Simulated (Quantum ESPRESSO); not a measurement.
# PbF2 (Fluorocronite): modes at Γ and the response to a field, part 2 of 4

Which modes does PbF2 (Fluorocronite) have at the zone centre?

Quantum ESPRESSO 7.5; DFT LDA, scalar-relativistic, plane waves, PseudoDojo norm-conserving pseudopotentials.

So far. Step 2 (A probe with smearing): A gap of 4.3 eV opens on this mesh, so the crystal is taken as an insulator; the start stands at -4.5 GPa. Step 4 (Self-consistent run for the response): The cell stands at -0.0030 GPa, close enough for phonons.

The database entry behind the starting cell differs from later determinations by our own check (0.1 to 0.3 % short, probably kX units), so it need not match the best structure at ambient conditions.

### Step 5. Linear response at Γ

At q = 0 one unit cell holds all displacements; symmetry groups them into irreducible representations that are solved one by one. The response to a field gives ε∞ and the Born charges, which polar modes need.

Input file ph.in:

```
phonons
&INPUTPH
  prefix = 'x'
  outdir = './tmp'
  fildyn = 'g.dyn'
  tr2_ph = 1.0d-18
  epsil  = .true.
/
0.000000000000 0.000000000000 0.000000000000
```

Command:

```console
$ OMP_NUM_THREADS=1 mpirun -n 4 ph.x -nk 4 -in ph.in > ph.out
```

Output:

```text
[banners, grids, parts of the stress and lines that vanish by symmetry left out]
[banner, memory and clock lines left out]
Program PHONON v.7.5

     ./tmp/x.save/

     IMPORTANT: XC functional enforced from input :
     Exchange-correlation= PW
                           (   1   4   0   0   0   0   0)
     Any further DFT definition will be discarded
     Please, verify this is what you really want

     G-vector sticks info

     Reading collected, re-writing distributed wavefunctions in ./tmp/

     Number and degeneracy of irreps per q-point
       N         xq(1)         xq(2)         xq(3)   N irreps
       1   0.000000000   0.000000000   0.000000000       3
        3   3   3

     Calculation of q =    0.0000000   0.0000000   0.0000000

     phonons

     bravais-lattice index     =            2
     lattice parameter (alat)  =      10.9814  a.u.
     unit-cell volume          =     331.0683 (a.u.)^3
     number of atoms/cell      =            3
     number of atomic types    =            2
     kinetic-energy cut-off    =      92.0000  Ry
     charge density cut-off    =     368.0000  Ry
     convergence threshold     =      1.0E-18
     beta                      =       0.7000
     number of iterations used =            4
     Exchange-correlation= PW
                           (   1   4   0   0   0   0   0)

     celldm(1)=   10.98144  celldm(2)=    0.00000  celldm(3)=    0.00000
     celldm(4)=    0.00000  celldm(5)=    0.00000  celldm(6)=    0.00000

     crystal axes: (cart. coord. in units of alat)
               a(1) = ( -0.5000  0.0000  0.5000 )
               a(2) = (  0.0000  0.5000  0.5000 )
               a(3) = ( -0.5000  0.5000  0.0000 )

     reciprocal axes: (cart. coord. in units 2 pi/alat)
               b(1) = ( -1.0000 -1.0000  1.0000 )
               b(2) = (  1.0000  1.0000  1.0000 )
               b(3) = ( -1.0000  1.0000 -1.0000 )

     Atoms inside the unit cell:

     Cartesian axes

     site n.  atom      mass           positions (alat units)
        1  Pb    207.2000   tau(    1) = (    0.00000    0.00000    0.00000  )
        2  F      18.9984   tau(    2) = (   -0.75000    0.75000    0.75000  )
        3  F      18.9984   tau(    3) = (   -0.25000    0.25000    0.25000  )

     Computing dynamical matrix for
                    q = (   0.0000000   0.0000000   0.0000000 )

     49 Sym.Ops. (with q -> -q+G )

     G cutoff = 1124.1039  (  39597 G-vectors)     FFT grid: ( 48, 48, 48)
     number of k points=    29
                       cart. coord. in units 2pi/alat
        k(    1) = (   0.0000000   0.0000000   0.0000000), wk =   0.0039062
        k(    2) = (  -0.1250000   0.1250000  -0.1250000), wk =   0.0312500
        k(    3) = (  -0.2500000   0.2500000  -0.2500000), wk =   0.0312500
        [... further k-points left out ...]

     PseudoPot. # 1 for Pb read from file:
     ./pseudo/Pb.upf
     Pseudo is Norm-conserving + core correction, Zval = 14.0
     Using radial grid of 1638 points,  6 beta functions with:
                l(1) =   0
                l(2) =   0
                l(3) =   1
                l(4) =   1
                l(5) =   2
                l(6) =   2

     PseudoPot. # 2 for F  read from file:
     ./pseudo/F.upf
     Pseudo is Norm-conserving + core correction, Zval =  7.0
     Using radial grid of  824 points,  5 beta functions with:
                l(1) =   0
                l(2) =   0
                l(3) =   1
                l(4) =   1
                l(5) =   2

     Mode symmetry, O_h (m-3m)  point group:

     Electric field:
     Dielectric constant
     Born effective charges as d Force / d E

     Atomic displacements:
     There are    3 irreducible representations

     Representation     1      3 modes -  To be done

     Representation     2      3 modes -  To be done

     Representation     3      3 modes -  To be done

     Alpha used in Ewald sum =   2.8000

     Electric Fields Calculation

      iter #   1   av.it.:   7.4
      thresh= 1.000E-02 alpha_mix =  0.700 |ddv_scf|^2 =  1.062E-07

      iter #   2   av.it.:  14.0
      thresh= 3.259E-05 alpha_mix =  0.700 |ddv_scf|^2 =  6.183E-08

      iter #   3   av.it.:  13.3
      thresh= 2.486E-05 alpha_mix =  0.700 |ddv_scf|^2 =  7.490E-11

      iter #   4   av.it.:  14.0
      thresh= 8.654E-07 alpha_mix =  0.700 |ddv_scf|^2 =  6.014E-13

      iter #   5   av.it.:  13.8
      thresh= 7.755E-08 alpha_mix =  0.700 |ddv_scf|^2 =  2.910E-14

      iter #   6   av.it.:  13.8
      thresh= 1.706E-08 alpha_mix =  0.700 |ddv_scf|^2 =  6.255E-17

      iter #   7   av.it.:  14.1
      thresh= 7.909E-10 alpha_mix =  0.700 |ddv_scf|^2 =  1.537E-18

      iter #   8   av.it.:  14.4
      thresh= 1.240E-10 alpha_mix =  0.700 |ddv_scf|^2 =  1.090E-20

     End of electric fields calculation

          Dielectric constant in cartesian axis

          (       3.444124131       0.000000000       0.000000000 )
          (       0.000000000       3.444124131      -0.000000000 )
          (       0.000000000      -0.000000000       3.444124131 )

          Effective charges (d Force / dE) in cartesian axis without acoustic sum rule applied (asr)

           atom    1  Pb    Mean Z*:        3.22650
      Ex  (        3.22650        0.00000        0.00000 )
      Ey  (        0.00000        3.22650        0.00000 )
      Ez  (        0.00000       -0.00000        3.22650 )
           atom    2  F     Mean Z*:       -1.61312
      Ex  (       -1.61312       -0.00000       -0.00000 )
      Ey  (       -0.00000       -1.61312       -0.00000 )
      Ez  (       -0.00000       -0.00000       -1.61312 )
           atom    3  F     Mean Z*:       -1.61312
      Ex  (       -1.61312       -0.00000        0.00000 )
      Ey  (        0.00000       -1.61312        0.00000 )
      Ez  (        0.00000        0.00000       -1.61312 )

          Effective charges Sum: Mean:        0.00026
              0.00026        0.00000        0.00000
             -0.00000        0.00026        0.00000
             -0.00000        0.00000        0.00026

          Effective charges (d Force / dE) in cartesian axis with asr applied:
           atom    1  Pb    Mean Z*:        3.22641
      E*x (        3.22641        0.00000        0.00000 )
      E*y (        0.00000        3.22641       -0.00000 )
      E*z (        0.00000       -0.00000        3.22641 )
           atom    2  F     Mean Z*:       -1.61320
      E*x (       -1.61320       -0.00000       -0.00000 )
      E*y (       -0.00000       -1.61320       -0.00000 )
      E*z (       -0.00000       -0.00000       -1.61320 )
           atom    3  F     Mean Z*:       -1.61320
      E*x (       -1.61320        0.00000        0.00000 )
      E*y (        0.00000       -1.61320        0.00000 )
      E*z (        0.00000        0.00000       -1.61320 )

     Representation #   1 modes #   1   2   3

     Self-consistent Calculation

      iter #   1   av.it.:   7.9
      thresh= 1.000E-02 alpha_mix =  0.700 |ddv_scf|^2 =  6.431E-07

      iter #   2   av.it.:  14.0
      thresh= 8.020E-05 alpha_mix =  0.700 |ddv_scf|^2 =  7.994E-09

      iter #   3   av.it.:  14.0
      thresh= 8.941E-06 alpha_mix =  0.700 |ddv_scf|^2 =  2.775E-11

      iter #   4   av.it.:  14.5
      thresh= 5.268E-07 alpha_mix =  0.700 |ddv_scf|^2 =  1.106E-13

      iter #   5   av.it.:  14.4
      thresh= 3.325E-08 alpha_mix =  0.700 |ddv_scf|^2 =  5.861E-16

      iter #   6   av.it.:  14.3
      thresh= 2.421E-09 alpha_mix =  0.700 |ddv_scf|^2 =  9.183E-18

[...]
End of self-consistent calculation

     Convergence has been achieved

     Representation #   2 modes #   4   5   6

     Self-consistent Calculation

[...]
End of self-consistent calculation

     Convergence has been achieved

     Representation #   3 modes #   7   8   9

     Self-consistent Calculation

      iter #   1   av.it.:   8.5
      thresh= 1.000E-02 alpha_mix =  0.700 |ddv_scf|^2 =  1.646E-06

      iter #   2   av.it.:  14.4
      thresh= 1.283E-04 alpha_mix =  0.700 |ddv_scf|^2 =  9.845E-07

      iter #   3   av.it.:  13.5
      thresh= 9.922E-05 alpha_mix =  0.700 |ddv_scf|^2 =  5.308E-10

      iter #   4   av.it.:  13.9
      thresh= 2.304E-06 alpha_mix =  0.700 |ddv_scf|^2 =  7.833E-12

      iter #   5   av.it.:  13.9
      thresh= 2.799E-07 alpha_mix =  0.700 |ddv_scf|^2 =  5.565E-14

      iter #   6   av.it.:  14.1
      thresh= 2.359E-08 alpha_mix =  0.700 |ddv_scf|^2 =  2.679E-16

      iter #   7   av.it.:  13.7
      thresh= 1.637E-09 alpha_mix =  0.700 |ddv_scf|^2 =  8.765E-19

     End of self-consistent calculation

     Convergence has been achieved

     Number of q in the star =    1
     List of q in the star:
          1   0.000000000   0.000000000   0.000000000

          Dielectric constant in cartesian axis

          (       3.444124131       0.000000000       0.000000000 )
          (       0.000000000       3.444124131      -0.000000000 )
          (       0.000000000      -0.000000000       3.444124131 )

          Effective charges (d Force / dE) in cartesian axis without acoustic sum rule applied (asr)

           atom    1  Pb    Mean Z*:        3.22650
      Ex  (        3.22650        0.00000        0.00000 )
      Ey  (        0.00000        3.22650        0.00000 )
      Ez  (        0.00000       -0.00000        3.22650 )
           atom    2  F     Mean Z*:       -1.61312
      Ex  (       -1.61312       -0.00000       -0.00000 )
      Ey  (       -0.00000       -1.61312       -0.00000 )
      Ez  (       -0.00000       -0.00000       -1.61312 )
           atom    3  F     Mean Z*:       -1.61312
      Ex  (       -1.61312       -0.00000        0.00000 )
      Ey  (        0.00000       -1.61312        0.00000 )
      Ez  (        0.00000        0.00000       -1.61312 )

          Effective charges Sum: Mean:        0.00026
              0.00026        0.00000        0.00000
             -0.00000        0.00026        0.00000
             -0.00000        0.00000        0.00026

          Effective charges (d Force / dE) in cartesian axis with asr applied:
           atom    1  Pb    Mean Z*:        3.22641
      E*x (        3.22641        0.00000        0.00000 )
      E*y (        0.00000        3.22641       -0.00000 )
      E*z (        0.00000       -0.00000        3.22641 )
           atom    2  F     Mean Z*:       -1.61320
      E*x (       -1.61320       -0.00000       -0.00000 )
      E*y (       -0.00000       -1.61320       -0.00000 )
      E*z (       -0.00000       -0.00000       -1.61320 )
           atom    3  F     Mean Z*:       -1.61320
      E*x (       -1.61320        0.00000        0.00000 )
      E*y (        0.00000       -1.61320        0.00000 )
      E*z (        0.00000        0.00000       -1.61320 )

     Diagonalizing the dynamical matrix

     q = (    0.000000000   0.000000000   0.000000000 )

 **************************************************************************
     freq (    1) =       0.013190 [THz] =       0.439970 [cm-1]
     freq (    2) =       0.013190 [THz] =       0.439970 [cm-1]
     freq (    3) =       0.013190 [THz] =       0.439970 [cm-1]
     freq (    4) =       3.933857 [THz] =     131.219353 [cm-1]
     freq (    5) =       3.933857 [THz] =     131.219353 [cm-1]
     freq (    6) =       3.933857 [THz] =     131.219353 [cm-1]
     freq (    7) =       7.847538 [THz] =     261.765676 [cm-1]
     freq (    8) =       7.847538 [THz] =     261.765676 [cm-1]
     freq (    9) =       7.847538 [THz] =     261.765676 [cm-1]
 **************************************************************************

     Mode symmetry, O_h (m-3m)  point group:

     freq (   1-   3) =          0.4  [cm-1]   --> T_1u G_15  G_4- I
     freq (   4-   6) =        131.2  [cm-1]   --> T_1u G_15  G_4- I
     freq (   7-   9) =        261.8  [cm-1]   --> T_2g G_25' G_5+ R
```

Run time: 4.7 min. Hardware: 4 MPI ranks of Arm Neoverse V2, shared host.

Numbers from this step:

* miss of the charge sum rule: 2.60e-4 e
* largest acoustic frequency at the zone centre before the sum rule: 0.44 cm⁻¹
* highest optical zone-centre mode (no LO-TO term): 261.8 cm⁻¹
* lowest optical zone-centre mode: 131.2 cm⁻¹
* mean high-frequency dielectric constant: 3.444
* largest Born charge in size (third of the trace): 3.227 e

Born charge (rows field, columns displacement), before the sum rule (e), principal values of the symmetric part by kind of site:

| atom | atoms with these values | low | middle | high | mean |
| --- | --- | --- | --- | --- | --- |
| Pb1 | 1 | 3.23 | 3.23 | 3.23 | 3.23 |
| F2 | 2 | -1.61 | -1.61 | -1.61 | -1.61 |

In full for Pb1:

```
3.23 0.00 0.00
0.00 3.23 0.00
0.00 0.00 3.23
```

High-frequency dielectric tensor:

```
3.44 0.00 0.00
0.00 3.44 0.00
0.00 0.00 3.44
```

The acoustic modes at Γ come out as far as 0.4 cm⁻¹ from zero, where they should vanish, a small numerical error; the Born charges miss their sum rule by 2.6e-4 e, which is good.

### Step 6. Zone-centre analysis

A rigid shift of the crystal must cost nothing, but grids and finite bases break this; the acoustic sum rule is imposed before the matrix is diagonalised again. With Born charges the intensities follow, and the static dielectric tensor.

Input file dynmat.in:

```
&INPUT
  fildyn = 'g.dyn'
  asr    = 'simple'
  fileig = 'dynmat.eig'
  lperm  = .true.
/
```

Command:

```console
$ dynmat.x -in dynmat.in > dynmat.out
```

Output:

```text
[banner, memory and clock lines left out]
Program DYNMAT v.7.5

     Reading Dynamical Matrix from file g.dyn
     ...Force constants read
     ...epsilon and Z* read
     A direction for q was not specified:TO-LO splitting will be absent

     Polarizability (A^3 units)
     multiply by 0.551053 for Clausius-Mossotti correction
         9.541889    0.000000    0.000000
         0.000000    9.541889   -0.000000
         0.000000   -0.000000    9.541889

     IR activities are in (D/A)^2/amu units

# mode   [cm-1]    [THz]      IR
    1      0.00    0.0000    0.0000
    2      0.00    0.0000    0.0000
    3      0.00    0.0000    0.0000
    4    131.25    3.9349    7.4797
    5    131.25    3.9349    7.4797
    6    131.25    3.9349    7.4797
    7    261.79    7.8482    0.0000
    8    261.79    7.8482    0.0000
    9    261.79    7.8482    0.0000

Electronic dielectric permittivity tensor (relative, adimensional)
         3.444124    0.000000    0.000000
         0.000000    3.444124   -0.000000
         0.000000   -0.000000    3.444124

 ... with zone-center polar mode contributions
        22.319622    0.000000   -0.000000
         0.000000   22.319622    0.000000
        -0.000000    0.000000   22.319622

[end of the log left out, with the tail of the file of modes that dynmat.x writes under the same name]
```

The job ended after 0.45 s (1 thread).

Numbers from this step:

```
mean static dielectric constant : 22.32
```

Unit eigenvectors of the mass-weighted matrix after the sum rule; no LO-TO term. The modes at Γ (shares of kinetic energy by element, %):

| mode | frequency (cm⁻¹) | symmetry | Pb % | F % |
| --- | --- | --- | --- | --- |
| 1 | 0.0 | acoustic | 84 | 16 |
| 2 | 0.0 | acoustic | 85 | 15 |
| 3 | 0.0 | acoustic | 84 | 16 |
| 4 | 131.2 | T1u | 15 | 85 |
| 5 | 131.2 | T1u | 15 | 85 |
| 6 | 131.2 | T1u | 15 | 85 |
| 7 | 261.8 | T2g | 0 | 100 |
| 8 | 261.8 | T2g | 0 | 100 |
| 9 | 261.8 | T2g | 0 | 100 |

Displacements in mode 6 (131.2 cm⁻¹), the largest set to 1:
```
Pb1 -0.18 -0.03 -0.01
F2   1.00  0.17  0.05
F3   1.00  0.17  0.05
```

Displacements in mode 7 (261.8 cm⁻¹), the largest set to 1:
```
Pb1  0.00  0.00  0.00
F2   1.00  0.07  0.00
F3  -1.00 -0.07  0.00
```

Degenerate modes summed, no LO-TO term. Lines of the infrared spectrum (strongest = 100):

| position (cm⁻¹) | lines merged | label | IR intensity, relative |
| --- | --- | --- | --- |
| 131 | 3 | T1u | 100 |
| 262 | 3 | T2g | 0.0 |

Static dielectric tensor (ions relaxed, fixed cell):

```
22.32  0.00  0.00
 0.00 22.32  0.00
 0.00  0.00 22.32
```

The rule moves no optical mode by more than 0.1 cm⁻¹.

### Step 7. The LO-TO splitting (1 0 0)

A longitudinal polar mode sets up a macroscopic field that stiffens it; the term hangs on the direction from which q goes to zero.

Input file dynmat.in:

```
&INPUT
  fildyn = 'g.dyn'
  asr    = 'simple'
  fileig = 'dynmat.eig'
  q(1)   = 1.0
  q(2)   = 0.0
  q(3)   = 0.0
/
```

Command:

```console
$ dynmat.x -in dynmat.in > dynmat.out
```

Output:

```text
[banner, memory and clock lines left out]
Program DYNMAT v.7.5

     Reading Dynamical Matrix from file g.dyn
     ...Force constants read
     ...epsilon and Z* read

     Polarizability (A^3 units)
     multiply by 0.551053 for Clausius-Mossotti correction
         9.541889    0.000000    0.000000
         0.000000    9.541889   -0.000000
         0.000000   -0.000000    9.541889

     IR activities are in (D/A)^2/amu units

# mode   [cm-1]    [THz]      IR
    1     -0.00   -0.0000    0.0000
    2     -0.00   -0.0000    0.0000
    3      0.00    0.0000    0.0000
    4    131.25    3.9349    7.4797
    5    131.25    3.9349    7.4797
    6    261.79    7.8482    0.0000
    7    261.79    7.8482    0.0000
    8    261.79    7.8482    0.0000
    9    334.13   10.0169    7.4797

[end of the log left out, with the tail of the file of modes that dynmat.x writes under the same name]
```

It took 0.44 s on 1 thread.

Read from the output:

```
highest mode moved by the LO-TO term : 334.1 cm⁻¹
```

Zone-centre frequencies as printed; negative means imaginary. Modes:

| mode | frequency (cm⁻¹) |
| --- | --- |
| 1 | 0 |
| 2 | 0 |
| 3 | 0 |
| 4 | 131.2 |
| 5 | 131.2 |
| 6 | 261.8 |
| 7 | 261.8 |
| 8 | 261.8 |
| 9 | 334.1 |

The field moves one mode, from 131 to 334 cm⁻¹; the others stay.

### Step 8. Ground state, volume × 0.94

Bonds stiffen under compression, so frequencies follow the volume; the atoms are not relaxed anew.

Input file scf.in:

```
&CONTROL
  calculation = 'scf'
  prefix      = 'x'
  outdir      = './tmp'
  pseudo_dir  = './pseudo'
  tprnfor     = .true.
  tstress     = .true.
/
&SYSTEM
  ibrav       = 2
  celldm(1)   = 10.7572635
  nat         = 3
  ntyp        = 2
  ecutwfc     = 92.0
  occupations = 'fixed'
  nbnd        = 16
/
&ELECTRONS
  conv_thr         = 1.0d-12
  mixing_beta      = 0.7
  electron_maxstep = 100
/
ATOMIC_SPECIES
 Pb    207.2000  Pb.upf
 F      18.9984  F.upf
ATOMIC_POSITIONS crystal
 Pb     0.000000000   0.000000000   0.000000000
 F      0.750000000   0.750000000   0.750000000
 F      0.250000000   0.250000000   0.250000000
K_POINTS automatic
 8 8 8 0 0 0
```

Command:

```console
$ OMP_NUM_THREADS=1 mpirun -n 4 pw.x -nk 4 -in scf.in > scf.out
```

Output:

```text
[banners, grids, parts of the stress and lines that vanish by symmetry left out]
[banner, memory and clock lines left out]
Program PWSCF v.7.5

[...]
kinetic-energy cutoff     =      92.0000  Ry
     charge density cutoff     =     368.0000  Ry
     scf convergence threshold =      1.0E-12
[...]
Exchange-correlation= SLA  PW   NOGX NOGC
                           (   1   4   0   0   0   0   0)
[...]
48 Sym. Ops., with inversion, found
[...]
number of k points=    29
[...]
End of self-consistent calculation
[...]
highest occupied, lowest unoccupied level (ev):     6.8686   11.0890
!    total energy              =    -238.99746105 Ry
[...]
convergence has been achieved in  14 iterations
[...]
atom    1 type  1   force =    -0.00000000   -0.00000000   -0.00000000
     atom    2 type  2   force =    -0.00000000   -0.00000000    0.00000000
     atom    3 type  2   force =     0.00000000    0.00000000    0.00000000
     Total force =     0.000000     Total SCF correction =     0.000000
[...]
total   stress  (Ry/bohr**3)                   (kbar)     P=       63.10
[...]
XML data file, charge density, pseudopotentials, collected wavefunctions
```

Run time: 12 s. Hardware: 4 MPI ranks.

This step gave:

```
volume per atom   : 15.37 Å³
pressure          : 6.31 GPa
gap on the k-mesh : 4.220 eV
```

(Part 2 of 4 ends here.)

[Host names and launcher messages were left out of these logs when they were recorded.]

[Logs are printed without paths, hosts, clocks, repeated set-up lines and the standing remarks that a program may print on its own settings, such as how far it seeks lower states.]

[Hosts, paths, dates, database ids (printed as entryN), source tags and the programs' standing remarks are cut or masked in the printed files.]
